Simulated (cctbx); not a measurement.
## Reading a Patterson map

Space group R3m (no. 160), a = 7.3740 Å, b = 7.3740 Å, c = 36.0640 Å, α = 90.00°, β = 90.00°, γ = 120.00°, content Se48 Zn3 Co9 Cr24.

The data are simulated with cctbx, not measured: Ag Kα, λ = 0.56087 Å, to d = 0.65 Å, 50 % of the full sphere, strongest reflection 5000 counts, noise from counting, a 3 % proportional error and a noise floor of 8 counts (s.d.); no absorption.

Patterson synthesis, origin scaled to 1000:

```text
Patterson group R -3 m :H
      u       v       w   height  length (A)
  0.000   0.000   0.000   1000.0     0.00
  0.000   0.000   0.500    954.8    18.03
 -0.001   0.499   0.250    626.8     9.74
  0.000   0.500   0.000    623.0     3.69
  0.000   0.500   0.500    615.6    18.41
  0.000   0.000   0.250    441.4     9.02
  0.000   0.000   0.124    412.1     4.47
  0.000   0.000   0.376    410.2    13.56
 -0.011   0.494   0.374    368.5    13.97
  0.011   0.506   0.126    367.8     5.86
  0.000   0.000   0.191    223.7     6.87
  0.000   0.000   0.310    223.4    11.17
 -0.014   0.493   0.063    211.7     4.34
  0.014   0.507   0.437    211.1    16.18
```

**Question.** Which atom pairs make the peaks, and where is the heaviest atom?

A peak at u stands for all pairs with xi − xj = u, with weight Σ ZiZj against Σ Z² = 78573 at the origin. Peak heights follow these weights only roughly, since form factors, motion and series ripples differ, all vectors within 0.55 Å of a peak are counted as merged into it though the farther ones add only part of their weight, and F(000) is left out, which lowers the whole map:

| u | v | w | shortest length (Å) | height | 1000 ΣZiZj/ΣZ² | pairs in the cell |
| --- | --- | --- | --- | --- | --- | --- |
| 0.000 | 0.000 | 0.500 | 7.37 | 955 | 1000 | 48 × Se–Se, 24 × Cr–Cr, 6 × Zn–Co, 6 × Co–Co |
| -0.001 | 0.499 | 0.250 | 3.68 | 627 | 794 | 48 × Se–Se, 12 × Cr–Cr |
| 0.000 | 0.500 | 0.000 | 3.69 | 623 | 794 | 48 × Se–Se, 12 × Cr–Cr |
| 0.000 | 0.500 | 0.500 | 6.38 | 616 | 794 | 48 × Se–Se, 12 × Cr–Cr |
| 0.000 | 0.000 | 0.250 | 5.21 | 441 | 706 | 48 × Se–Se |
| 0.000 | 0.000 | 0.124 | 4.47 | 412 | 557 | 48 × Se–Cr, 3 × Zn–Co, 3 × Co–Co |
| 0.000 | 0.000 | 0.376 | 4.53 | 410 | 557 | 48 × Se–Cr, 3 × Zn–Co, 3 × Co–Co |
| -0.011 | 0.494 | 0.374 | 2.53 | 368 | 498 | 48 × Se–Cr |
| 0.011 | 0.506 | 0.126 | 5.85 | 368 | 498 | 48 × Se–Cr |
| 0.000 | 0.000 | 0.191 | 6.67 | 224 | 246 | 9 × Se–Co, 9 × Co–Cr, 3 × Se–Zn, 3 × Zn–Cr |

The table stops at ten peaks or at a height of 45, below which ripples compete. In the model behind the data Se, the heaviest element, has 8 independent sites: (0.5077, 0.4923, 0.1246), (0.8419, 0.1581, 0.2920), (1/3, 2/3, 0.0380), (2/3, 1/3, 0.2027), (0.8221, 0.1779, 0.0399), (0.1556, 0.8444, 0.2055), (0, 0, 0.1302) and (1/3, 2/3, 0.2983), up to an allowed shift of origin; the Se–Se vectors are differences of these positions and their symmetry mates. Elements of similar Z can't be told apart from the map alone. The whole model:

| atom | mult. | x | y | z | Ueq (Å²) |
| --- | --- | --- | --- | --- | --- |
| Se1 | 9 | 0.5077 | 0.4923 | 0.1246 | 0.0176 |
| Se2 | 9 | 0.8419 | 0.1581 | 0.2920 | 0.0208 |
| Se3 | 3 | 1/3 | 2/3 | 0.0380 | 0.0219 |
| Se4 | 3 | 2/3 | 1/3 | 0.2027 | 0.0223 |
| Se5 | 9 | 0.8221 | 0.1779 | 0.0399 | 0.0267 |
| Se6 | 9 | 0.1556 | 0.8444 | 0.2055 | 0.0211 |
| Se7 | 3 | 0 | 0 | 0.1302 | 0.0224 |
| Se8 | 3 | 1/3 | 2/3 | 0.2983 | 0.0211 |
| Zn1 | 3 | 1/3 | 2/3 | 0.2293 | 0.0200 |
| Co1 | 3 | 1/3 | 2/3 | 0.1054 | 0.0204 |
| Co2 | 3 | 2/3 | 1/3 | 0.2713 | 0.0237 |
| Co3 | 3 | 0 | 0 | 0.0608 | 0.0127 |
| Cr1 | 9 | 0.5013 | 0.4987 | 0.0006 | 0.0365 |
| Cr2 | 9 | 0.8334 | 0.1666 | 0.1683 | 0.0221 |
| Cr3 | 3 | 2/3 | 1/3 | 0.0833 | 0.0209 |
| Cr4 | 3 | 0 | 0 | 0.2512 | 0.0199 |

This is a model crystal, built by substitution and not relaxed, with assumed displacement parameters.

Run time: 0.33 s on 1 thread of Arm Neoverse V2, shared host (cctbx, Patterson map, ZnCr8Co3Se16).

[Logs are printed without paths, hosts, clocks, repeated set-up lines and the standing remarks that a program may print on its own settings, such as how far it seeks lower states.]
